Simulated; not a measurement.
# TiSe2 monolayer (1T) under uniaxial strain along the armchair direction, normal to a, with the width clamped, part 2 of 3

Wanted: the shifts of the zone-centre modes of TiSe2 monolayer (1T) with strain.

DFT PBEsol, scalar-relativistic, plane waves, PAW; PAW set soft_1.

So far: The structure; Bringing the structure to rest.

**3. Tight relaxation**

Phonons need small forces and stress, so the relaxation is finished with tight tolerances on 15×15×1 k points.

Input file input.yaml:

```yaml
crystal:
  lattice:
    - [3.4655536245, 0.0, 0.0]
    - [-1.7327768122, 3.001257477, 0.0]
    - [0.0, 0.0, 29.9272]
  atoms:
    - { symbol: Ti, position: [0.0, 0.0, 0.3341441899] }
    - { symbol: Se, position: [0.3333333333, 0.6666666667, 0.3859930893] }
    - { symbol: Se, position: [0.6666666667, 0.3333333333, 0.2822952905] }
  periodic: [true, true, false]
kpoints:
  mp_grid: { grid: [15, 15, 1] }
hamiltonian:
  xc: pbesol
  pseudopotentials: { kind: paw, paw: { folder: soft_1 }, xc_functional: pbe }
scf:
  occupations: { method: methfessel_paxton, width: 0.2 }
output:
  forces: true
  stress: true
  eigenvalues: true
  write_density: true
  write_potential: true
  elf: true
  volumetric_format: npy
relax:
  adjacent_minimum: "off"
  f_tol: 0.001
  max_steps: 60
  cell: { stress_2d_tol: 0.002 }
```

Launch:

```bash
dft run input.yaml --threads 4 --pin off --max-ram 16384MiB --backend cpu --events-out ev --progress --plain --runs-dir out
```

Numbers of over 12 decimals in the logs are rounded to 6 here.

Output:

```text
[...]
Crystal: 3 atoms, lattice volume = 311.273 Å³
Basis set: ecut = 420 eV, 6059 PW (Γ), exchange–correlation on 48×48×432 points (8 copies of the dense FFT grid, shifted against one another)
Bands: 27, of which v1, the nominal top of the filled ones, is band 22 counted from 1 (21 counted from 0)
Symmetry: 12 space group operations
[...]
k-points: 27 of 225
[...]
--- Relaxed structure (4 steps of the walk, 4 accepted, 1 SCFs on fresh bases) ---
[...]
cell:  # Å, volume = 311.3572 Å³
    - [3.466020, -2.8871499110962743e-11, 0]
    - [-1.733010, 3.001661, 0]
    - [0, 0, 29.9272]
  atoms:
    - { symbol: Ti, position: [0, 0, 0.3341441899] }
    - { symbol: Se, position: [0.333333, 0.666667, 0.385977] }
    - { symbol: Se, position: [0.666667, 0.333333, 0.282312] }
[key lines of the parts left out:]
SCF converged after 8 iterations
Free energy (F): -13325.672646 eV
Fermi energy:    -5.320412 eV
P = ½ c Tr σ = 0.0001 N/m
```

Wall time 37 s (4 threads of Arm Neoverse N1, shared host); peak memory 0.75 GiB.

Little changed from the start: no atom moved by 0.005 Å and no cell edge by 0.1 %.

This step gave:

* area per atom: 3.468 Å²

ELF in the ac plane at fractional y = 0.333, with atoms of Se within 0.2 Å of it. It is the smooth field of the valence electrons, not physical close to the nuclei.

Values, 24 rows by 14 columns, each cell a mean:
```
0.00 0.00 0.00 0.00 0.00 0.00 0.00 0.00 0.00 0.00 0.00 0.00 0.00 0.00
0.00 0.00 0.00 0.00 0.00 0.00 0.00 0.00 0.00 0.00 0.00 0.00 0.00 0.00
0.00 0.00 0.00 0.00 0.00 0.00 0.00 0.00 0.00 0.00 0.00 0.00 0.00 0.00
0.00 0.00 0.00 0.00 0.00 0.00 0.00 0.00 0.00 0.00 0.00 0.00 0.00 0.00
0.00 0.00 0.00 0.00 0.00 0.00 0.00 0.00 0.00 0.00 0.00 0.00 0.00 0.00
0.00 0.00 0.00 0.00 0.00 0.00 0.00 0.00 0.00 0.00 0.00 0.00 0.00 0.00
0.00 0.00 0.00 0.00 0.00 0.00 0.00 0.00 0.00 0.00 0.00 0.00 0.00 0.00
0.00 0.00 0.00 0.00 0.00 0.00 0.00 0.00 0.00 0.00 0.00 0.00 0.00 0.00
0.00 0.00 0.00 0.00 0.00 0.00 0.00 0.00 0.00 0.00 0.00 0.00 0.00 0.00
0.00 0.00 0.00 0.00 0.00 0.00 0.00 0.00 0.00 0.00 0.00 0.00 0.00 0.00
0.00 0.00 0.00 0.00 0.00 0.00 0.00 0.00 0.00 0.00 0.00 0.00 0.00 0.00
0.00 0.00 0.00 0.00 0.00 0.00 0.00 0.00 0.00 0.00 0.00 0.00 0.00 0.00
0.01 0.02 0.03 0.02 0.02 0.01 0.00 0.00 0.00 0.00 0.00 0.00 0.00 0.01
0.30 0.39 0.44 0.42 0.34 0.22 0.11 0.03 0.01 0.01 0.01 0.02 0.07 0.16
0.69 0.75 0.77 0.77 0.72 0.61 0.42 0.17 0.07 0.04 0.05 0.13 0.30 0.52
0.30 0.32 0.34 0.33 0.31 0.28 0.24 0.19 0.17 0.17 0.17 0.18 0.22 0.26
0.39 0.21 0.12 0.16 0.32 0.50 0.62 0.66 0.60 0.55 0.57 0.64 0.66 0.57
0.59 0.30 0.13 0.19 0.48 0.71 0.79 0.73 0.59 0.50 0.53 0.68 0.78 0.77
0.16 0.05 0.01 0.02 0.10 0.27 0.45 0.58 0.64 0.66 0.65 0.61 0.52 0.37
0.00 0.00 0.00 0.00 0.00 0.01 0.02 0.05 0.07 0.08 0.07 0.06 0.03 0.02
0.00 0.00 0.00 0.00 0.00 0.00 0.00 0.00 0.00 0.00 0.00 0.00 0.00 0.00
0.00 0.00 0.00 0.00 0.00 0.00 0.00 0.00 0.00 0.00 0.00 0.00 0.00 0.00
0.00 0.00 0.00 0.00 0.00 0.00 0.00 0.00 0.00 0.00 0.00 0.00 0.00 0.00
0.00 0.00 0.00 0.00 0.00 0.00 0.00 0.00 0.00 0.00 0.00 0.00 0.00 0.00
```
Columns run along a (3.5 Å), rows up along c (29.9 Å). Atoms in or near the plane, at fractional coordinates: Se at (0.67, 0.28).

Electrostatic potential energy in the ac plane at fractional y = 0.333, with atoms of Se within 0.2 Å of it. With pseudopotentials it is smooth inside the atoms' cores, unlike the true potential.

Ten even steps from '_' (-11 eV) to '@' (0 eV), each cell a mean:
```
@@@@@@@@@@@@@@@@@@@@@@@@@@@@
@@@@@@@@@@@@@@@@@@@@@@@@@@@@
@@@@@@@@@@@@@@@@@@@@@@@@@@@@
@@@@@@@@@@@@@@@@@@@@@@@@@@@@
@@@@@@@@@@@@@@@@@@@@@@@@@@@@
@@@@@@@@@@@@@@@@@@@@@@@@@@@@
@@@@@@@@@@@@@@@@@@@@@@@@@@@@
@@@@@@@@@@@@@@@@@@@@@@@@@@@@
@@@@@@@@@@@@@@@@@@@@@@@@@@@@
@@@@@@@@@@@@@@@@@@@@@@@@@@@@
@@@@@@@@@@@@@@@@@@@@@@@@@@@@
@@@@@@@@@@@@@@@@@@@@@@@@@@@@
@@@@@@@@@@@@@@@@@@@@@@@@@@@@
@@@@@@@@@@@@@@@@@@@@@@@@@@@@
==::....--++##%%%%@@@@%%##**
::______..--++####%%####**==
----------::......::::....::
**##%%%%**--____::==--____..
@@@@@@@@@@@@@@%%%%%%%%%%@@@@
@@@@@@@@@@@@@@@@@@@@@@@@@@@@
@@@@@@@@@@@@@@@@@@@@@@@@@@@@
@@@@@@@@@@@@@@@@@@@@@@@@@@@@
@@@@@@@@@@@@@@@@@@@@@@@@@@@@
@@@@@@@@@@@@@@@@@@@@@@@@@@@@
```
Columns run along a (3.5 Å; values clipped at the 3rd and 97th percentile), rows up along c (29.9 Å). Atoms in or near the plane, at fractional coordinates: Se at (0.67, 0.28).

Valence density in the ac plane at fractional y = 0.333, with atoms of Se within 0.2 Å of it. It is the smooth field of the valence electrons, not physical close to the nuclei.

Ten steps, logarithmic in the rise over the least value, from '_' (0 e/Å³) to '@' (20 e/Å³), each cell a mean:
```
____________________________
____________________________
____________________________
____________________________
____________________________
____________________________
____________________________
____________________________
____________________________
____________________________
____________________________
____________________________
____________________________
____________________________
::::::::::....__________....
..::::::........________....
..........::::--++##**==--::
....____..::--++%%@@@@**--::
____________________________
____________________________
____________________________
____________________________
____________________________
____________________________
```
Columns run along a (3.5 Å), rows up along c (29.9 Å). Atoms in or near the plane, at fractional coordinates: Se at (0.67, 0.28).

The largest force component left is 0.0094 meV/Å, within the tolerances set.

**4. Zone-centre response at rest**

The force constants come from the linear response of the density to a displacement.

The modes at rest are the reference of the series.

input.yaml, the sections that differ from step 3:

```yaml
crystal:
  lattice:
    - [3.466020114, 0.0, 0.0]
    - [-1.733010057, 3.0016614687, 0.0]
    - [0.0, 0.0, 29.9272]
  atoms:
    - { symbol: Ti, position: [0.0, 0.0, 0.3341441899] }
    - { symbol: Se, position: [0.3333333333, 0.6666666667, 0.3859768077] }
    - { symbol: Se, position: [0.6666666667, 0.3333333333, 0.2823115721] }
  periodic: [true, true, false]
output:
  eigenvalues: true
phonons:
  method: dfpt
# kpoints, hamiltonian, scf: as in step 3
# relax: removed
```

Output:

```text
Warning: crystal.symmetry: narrowed to the stabiliser of the run's FFT grids — unitary ops 12 → 6. A phonons.method: dfpt run fills in the rows of the dynamical matrix that it does not solve by its symmetry operations, which is exact only for operations that map its FFT grids onto themselves: filled in by any other, the frequencies could depend on the order in which like atoms are typed, or, by more than the grids' own error, on where the crystal sits among the grids' points. Excluded: 6 operations. The run can therefore solve more perturbations, solve them on more k-points, or both, and cost more. [rest of the remark cut]
[...]
Crystal: 3 atoms, lattice volume = 311.357 Å³
Basis set: ecut = 420 eV, 6059 PW (Γ), exchange–correlation on 48×48×432 points (8 copies of the dense FFT grid, shifted against one another)
Bands: 27, of which v1, the nominal top of the filled ones, is band 22 counted from 1 (21 counted from 0)
Symmetry: 12 space group operations
k-points: 64 of 225 (irreducible under 2 space group operations, time reversal used)
[...]
SCF iter   1: F=—  HF=-13326.240423 eV  |F-HF|=—  |Δ(HF+E_count)|=         —  Δρ=2.23e-2  dr2=1.97e0  ethr=3.10e-3  ⟨swp⟩=11.6  Hψ=10241  notcnv=0
[...]
SCF iter  11: F=-13325.672646 eV  HF=-13325.672646 eV  |F-HF|=5.73e-10  |Δ(HF+E_count)|=   3.72e-9  S|Δr|=    0.00e0  Δρ=4.70e-8  dr2=3.57e-12  ethr=1.00e-12  ⟨swp⟩=14.0  Hψ=12259  notcnv=0
SCF 1 converged in 11 iterations: F = -13325.672646 eV  dr2 = 3.57e-12
[...]
DFPT response loops at Γ: preconditioner auto → none (partly filled bands, converged f_vac=0.772); β = 0.50; Broyden in place of MSR1
SCF converged after 11 iterations
[...]
Free energy (F): -13325.672646 eV
[...]
Internal energy: -13325.674462 eV  (E = F + TS)
E sigma→0 (E₀):  -13325.673100 eV
Entropy (-TS):   0.001816 eV (0.605 meV/atom)
Fermi energy:    -5.320408 eV
Step filling:    the computed levels leave a gap of 0.0000 eV = 0.0 smearing widths at the electron count; against every level under it full and every level over it empty, smearing changes F+E_penalty+E_count by +0.226 meV and its σ→0 estimate by -0.228 meV
[...]
--- Band table (eV; the first three rows and the last of 64) ---
  k-point 0: bands = [... 18 lower, -7.4400, -6.8537, -4.7932, -4.7932, -4.6592, -4.6592, -4.5218, -1.5967, ... 1 higher]
  k-point 1: bands = [... 18 lower, -7.4259, -6.6339, -5.4075, -5.1788, -4.6681, -4.3018, -4.2195, -1.8907, ... 1 higher]
  k-point 2: bands = [... 18 lower, -7.3928, -6.4341, -6.3067, -5.5971, -4.7489, -3.9742, -3.9729, -2.3905, ... 1 higher]
  k-point 63: bands = [... 18 lower, -8.2049, -7.9703, -7.7500, -7.0209, -4.3888, -3.9263, -3.5335, -2.7078, ... 1 higher]
--- Phonons (Γ-DFPT): 6 representative perturbations + reference, on 64 of 225 k-points (Σ response iterations 32) ---
  ASR residual: 1.831e-5 → 0.000e0 eV/Å²; symmetrization residual: 1.070e-5 eV/Å²
  The last average, over the group as it would stand without the narrowing to the FFT grids, took up to 2.489e-6 eV/Å² of the zone centre's force constants
  ASR residual per site (eV/Å²): 1.80e-5 1.83e-5 4.33e-6
  Γ frequencies (cm⁻¹): 0.00 0.00 0.00 136.90 136.90 141.57 141.57 194.55 308.35
  non-analytic LO–TO correction: not included (Born effective charges unavailable; polar crystals: no LO–TO splitting at Γ)
```

The job ended after 3.6 min (4 threads; peak memory 2 GiB).

The column dr2 measures how far the density is from self-consistency, as an energy; F and HF (Harris–Foulkes) agree once it is small.

This step gave:

```
sum-rule residual before enforcement                    : 1.83e-5 eV/Å²
point group                                             : -3m
highest optical mode at the zone centre (no LO-TO term) : 308.4 cm⁻¹
lowest optical zone-centre mode                         : 136.9 cm⁻¹
```

Patterns of degenerate modes are one choice out of their space. The modes at Γ (shares of kinetic energy by element, %):

| mode | frequency (cm⁻¹) | symmetry | Ti % | Se % |
| --- | --- | --- | --- | --- |
| 1 | 0.0 | acoustic | 23 | 77 |
| 2 | 0.0 | acoustic | 23 | 77 |
| 3 | 0.0 | acoustic | 23 | 77 |
| 4 | 136.9 | Eg | 0 | 100 |
| 5 | 136.9 | Eg | 0 | 100 |
| 6 | 141.6 | Eu | 77 | 23 |
| 7 | 141.6 | Eu | 77 | 23 |
| 8 | 194.6 | A1g | 0 | 100 |
| 9 | 308.4 | A2u | 77 | 23 |

Displacements in mode 5 (136.9 cm⁻¹), the largest set to 1:
```
Ti1  0.00  0.00  0.00
Se2 -1.00  0.88  0.00
Se3  1.00 -0.88  0.00
```

Displacements in mode 9 (308.4 cm⁻¹), the largest set to 1:
```
Ti1  0.00  0.00  1.00
Se2  0.00  0.00 -0.30
Se3  0.00  0.00 -0.30
```

Before it was imposed, the acoustic sum rule was missed by 1.8e-5 eV/Å². Small misses are needed for a sound result but don't prove that mesh and cutoff are converged. The lowest optical mode is real, 137 cm⁻¹.

**5. Relaxation of a member: uniaxial strain of +5 % along the armchair direction, normal to a, with the width clamped**

The cell takes a uniaxial strain of +5 % along the armchair direction, normal to a, with the width clamped. The cell is held, and the atoms relax in it.

input.yaml, the sections that differ from step 4:

```yaml
crystal:
  lattice:
    - [3.466020114, 0.0, 0.0]
    - [-1.733010057, 3.1517445422, 0.0]
    - [0.0, 0.0, 29.9272]
  atoms:
    - { symbol: Ti, position: [0.0, 0.0, 0.3341441899] }
    - { symbol: Se, position: [0.3306640663, 0.6613281325, 0.3849524046] }
    - { symbol: Se, position: [0.6693359337, 0.3386718675, 0.2833359752] }
  periodic: [true, true, false]
output:
  forces: true
  stress: true
  eigenvalues: true
relax:
  adjacent_minimum: "off"
  f_tol: 0.001
  max_steps: 60
# kpoints, hamiltonian, scf: as in step 4
# phonons: removed
```

Output:

```text
[...]
--- Relaxed structure (6 steps of the walk, 5 accepted, 0 SCFs on fresh bases) ---
  F+E_penalty+E_count = -13325.62422870 eV   max|allowed force component| = 7.501e-5 eV/Å
  cell:  # Å, volume = 326.9250 Å³
    - [3.466020114, 0.0, 0.0]
    - [-1.733010057, 3.1517445422, 0.0]
    - [0.0, 0.0, 29.9272]
  atoms:
    - { symbol: Ti, position: [0, 0.0, 0.3341441899] }
    - { symbol: Se, position: [0.330146, 0.660292, 0.384703] }
    - { symbol: Se, position: [0.669854, 0.339708, 0.283586] }
[key lines of the parts left out:]
SCF converged after 5 iterations
Free energy (F): -13325.624229 eV
Fermi energy:    -5.393524 eV
P = ½ c Tr σ = -1.7322 N/m
```

Wall time 87 s (4 threads); peak memory 0.9 GiB.

Relaxation path:

| step | energy less that of the first step (eV) | largest force component (eV/Å) |
| --- | --- | --- |
| 1 | 0.0000 | 0.0756 |
| 2 | -0.0003 | 0.0593 |
| 3 | -0.0006 | 0.0024 |
| 4 | -0.0006 | 0.0024 |
| 5 | -0.0006 | 0.0028 |
| 6 | -0.0006 | 0.0001 |

Relaxation step 5 was tried and not accepted.

The run keeps the 4 symmetry operations that it works with, so distortions that break them were not tested.

The relaxed structure:

```cif
data_structure
_symmetry_space_group_name_H-M 'P 1'
_symmetry_Int_Tables_number 1
_cell_length_a 3.4660
_cell_length_b 3.5968
_cell_length_c 29.9272
_cell_angle_alpha 90.000
_cell_angle_beta 90.000
_cell_angle_gamma 118.805
_cell_volume 326.93
loop_
_atom_site_label
_atom_site_type_symbol
_atom_site_fract_x
_atom_site_fract_y
_atom_site_fract_z
_atom_site_occupancy
Ti1 Ti 0.00000 0.00000 0.33414 1
Se2 Se 0.33015 0.66029 0.38470 1
Se3 Se 0.66985 0.33971 0.28359 1
```

Numbers from this step:

```
area per atom : 3.641 Å²
```

The largest force component left is 0.075 meV/Å.

**6. Modes of this member: uniaxial strain of +5 % along the armchair direction, normal to a, with the width clamped**

The zone-centre modes follow for uniaxial strain of +5 % along the armchair direction, normal to a, with the width clamped.

input.yaml, the sections that differ from step 5:

```yaml
crystal:
  lattice:
    - [3.466020114, 0.0, 0.0]
    - [-1.733010057, 3.1517445422, 0.0]
    - [0.0, 0.0, 29.9272]
  atoms:
    - { symbol: Ti, position: [0.0, 0.0, 0.3341441899] }
    - { symbol: Se, position: [0.3301461692, 0.6602923383, 0.38470268] }
    - { symbol: Se, position: [0.6698538308, 0.3397076617, 0.2835856998] }
  periodic: [true, true, false]
output:
  eigenvalues: true
phonons:
  method: dfpt
# kpoints, hamiltonian, scf: as in step 5
# relax: removed
```

Output:

```text
[...]
Crystal: 3 atoms, lattice volume = 326.925 Å³
Basis set: ecut = 420 eV, 6319 PW (Γ), exchange–correlation on 60×60×432 points (8 copies of the dense FFT grid, shifted against one another)
Bands: 27, of which v1, the nominal top of the filled ones, is band 22 counted from 1 (21 counted from 0)
Symmetry: 4 space group operations
k-points: 64 of 225 (irreducible under 2 space group operations, time reversal used)
[...]
SCF iter   1: F=—  HF=-13326.218241 eV  |F-HF|=—  |Δ(HF+E_count)|=         —  Δρ=2.40e-2  dr2=2.29e0  ethr=3.10e-3  ⟨swp⟩=11.3  Hψ=9967  notcnv=0
[...]
SCF iter  11: F=-13325.624229 eV  HF=-13325.624229 eV  |F-HF|=9.82e-11  |Δ(HF+E_count)|=  4.47e-10  S|Δr|=    0.00e0  Δρ=3.00e-8  dr2=2.69e-12  ethr=1.00e-12  ⟨swp⟩=12.8  Hψ=11942  notcnv=0
SCF 1 converged in 11 iterations: F = -13325.624229 eV  dr2 = 2.69e-12
[...]
SCF converged after 11 iterations
[...]
Free energy (F): -13325.624229 eV
[...]
Internal energy: -13325.626930 eV  (E = F + TS)
E sigma→0 (E₀):  -13325.624904 eV
Entropy (-TS):   0.002702 eV (0.901 meV/atom)
Fermi energy:    -5.393523 eV
[...]
--- Band table (eV; the first three rows and the last of 64) ---
  k-point 0: bands = [... 18 lower, -7.5565, -6.7034, -5.1546, -5.0955, -4.8891, -4.7875, -4.5366, -1.8867, ... 1 higher]
  k-point 1: bands = [... 18 lower, -7.5402, -6.5659, -5.7959, -5.2386, -4.9131, -4.4581, -4.3444, -2.1701, ... 1 higher]
  k-point 2: bands = [... 18 lower, -7.4978, -6.6863, -6.3488, -5.6086, -4.9591, -4.1552, -4.0846, -2.6528, ... 1 higher]
  k-point 63: bands = [... 18 lower, -8.1423, -7.9905, -7.8177, -7.0132, -4.6056, -4.1300, -3.7213, -2.9211, ... 1 higher]
[...]
ASR residual: 3.983e-5 → 0.000e0 eV/Å²; symmetrization residual: 2.202e-5 eV/Å²
[...]
ASR residual per site (eV/Å²): 3.98e-5 3.20e-5 2.68e-5
  Γ frequencies (cm⁻¹): 0.00 0.00 0.00 120.68 135.23 137.50 138.26 189.04 290.68
[...]
```

It took 5.5 min on 4 threads; peak memory 2.2 GiB; 21 min of CPU time.

Numbers from this step:

```
sum-rule residual before enforcement                    : 3.98e-5 eV/Å²
point group                                             : 2/m
highest optical mode at the zone centre (no LO-TO term) : 290.7 cm⁻¹
lowest optical zone-centre mode                         : 120.7 cm⁻¹
```

Patterns of degenerate modes are one choice out of their space. Modes at Γ, with each element's share of the kinetic energy:

| mode | frequency (cm⁻¹) | symmetry | Ti % | Se % |
| --- | --- | --- | --- | --- |
| 1 | 0.0 | acoustic | 23 | 77 |
| 2 | 0.0 | acoustic | 23 | 77 |
| 3 | 0.0 | acoustic | 23 | 77 |
| 4 | 120.7 | Au | 77 | 23 |
| 5 | 135.2 | Ag | 0 | 100 |
| 6 | 137.5 | Bu | 77 | 23 |
| 7 | 138.3 | Bg | 0 | 100 |
| 8 | 189.0 | Ag | 0 | 100 |
| 9 | 290.7 | Bu | 77 | 23 |

The lowest optical mode is real, 121 cm⁻¹, and the highest lies at 290.7 cm⁻¹.

Between step 4 and this run (strain 5 %) the value for the highest optical mode at the zone centre (no LO-TO term) moves from 308 cm⁻¹ to 291 cm⁻¹ (-6 %).

**7. A member of the series: uniaxial strain of -3 % along the armchair direction, normal to a, with the width clamped**

The cell takes a uniaxial strain of -3 % along the armchair direction, normal to a, with the width clamped. The cell is held, and the atoms relax in it.

input.yaml, the sections that differ from step 6:

```yaml
crystal:
  lattice:
    - [3.466020114, 0.0, 0.0]
    - [-1.733010057, 2.9116116246, 0.0]
    - [0.0, 0.0, 29.9272]
  atoms:
    - { symbol: Ti, position: [0.0, 0.0, 0.3341441899] }
    - { symbol: Se, position: [0.3350202865, 0.670040573, 0.3864920113] }
    - { symbol: Se, position: [0.6649797135, 0.329959427, 0.2817963685] }
  periodic: [true, true, false]
output:
  forces: true
  stress: true
  eigenvalues: true
relax:
  adjacent_minimum: "off"
  f_tol: 0.001
  max_steps: 60
# kpoints, hamiltonian, scf: as in step 6
# phonons: removed
```

Output:

```text
[...]
Crystal: 3 atoms, lattice volume = 302.016 Å³
Basis set: ecut = 420 eV, 5881 PW (Γ), exchange–correlation on 48×48×432 points (8 copies of the dense FFT grid, shifted against one another)
Bands: 27, of which v1, the nominal top of the filled ones, is band 22 counted from 1 (21 counted from 0)
Symmetry: 4 space group operations
[...]
--- Relaxed structure (5 steps of the walk, 5 accepted, 0 SCFs on fresh bases) ---
  F+E_penalty+E_count = -13325.65299681 eV   max|allowed force component| = 6.193e-6 eV/Å
  cell:  # Å, volume = 302.0165 Å³
    - [3.466020114, 0.0, 0.0]
    - [-1.733010057, 2.9116116246, 0.0]
    - [0.0, 0.0, 29.9272]
  atoms:
    - { symbol: Ti, position: [0, 0.0, 0.334144] }
    - { symbol: Se, position: [0.335927, 0.671854, 0.386757] }
    - { symbol: Se, position: [0.664073, 0.328146, 0.281531] }
[key lines of the parts left out:]
SCF converged after 4 iterations
Free energy (F): -13325.652997 eV
Fermi energy:    -5.265566 eV
P = ½ c Tr σ = 1.2486 N/m
```

Elapsed: 60 s, on 4 threads; peak memory 0.86 GiB.

Relaxation path:

| step | energy less that of the first step (eV) | largest force component (eV/Å) |
| --- | --- | --- |
| 1 | 0.0000 | 0.0915 |
| 2 | -0.0007 | 0.0473 |
| 3 | -0.0009 | 0.0044 |
| 4 | -0.0009 | 0.0016 |
| 5 | -0.0009 | 0.0000 |

Forces are held to the 4 operations that the run works with; a distortion that breaks them can't arise in this run.

The relaxed structure:

```xyz
3
Lattice="3.4660 0.0000 0.0000 -1.7330 2.9116 0.0000 0.0000 0.0000 29.9272" Properties=species:S:1:pos:R:3
Ti    0.0000    0.0000   10.0000
Se    0.0000    1.9562   11.5746
Se    1.7330    0.9554    8.4254
```

This step gave:

- area per atom: 3.364 Å²

The largest force component left is 0.0062 meV/Å.

[end of part 2 of 3]

[Logs are printed without paths, hosts, clocks, repeated set-up lines and the standing remarks that a program may print on its own settings, such as how far it seeks lower states.]

[Hosts, paths, dates, database ids (printed as entryN), source tags and the programs' standing remarks are cut or masked in the printed files.]
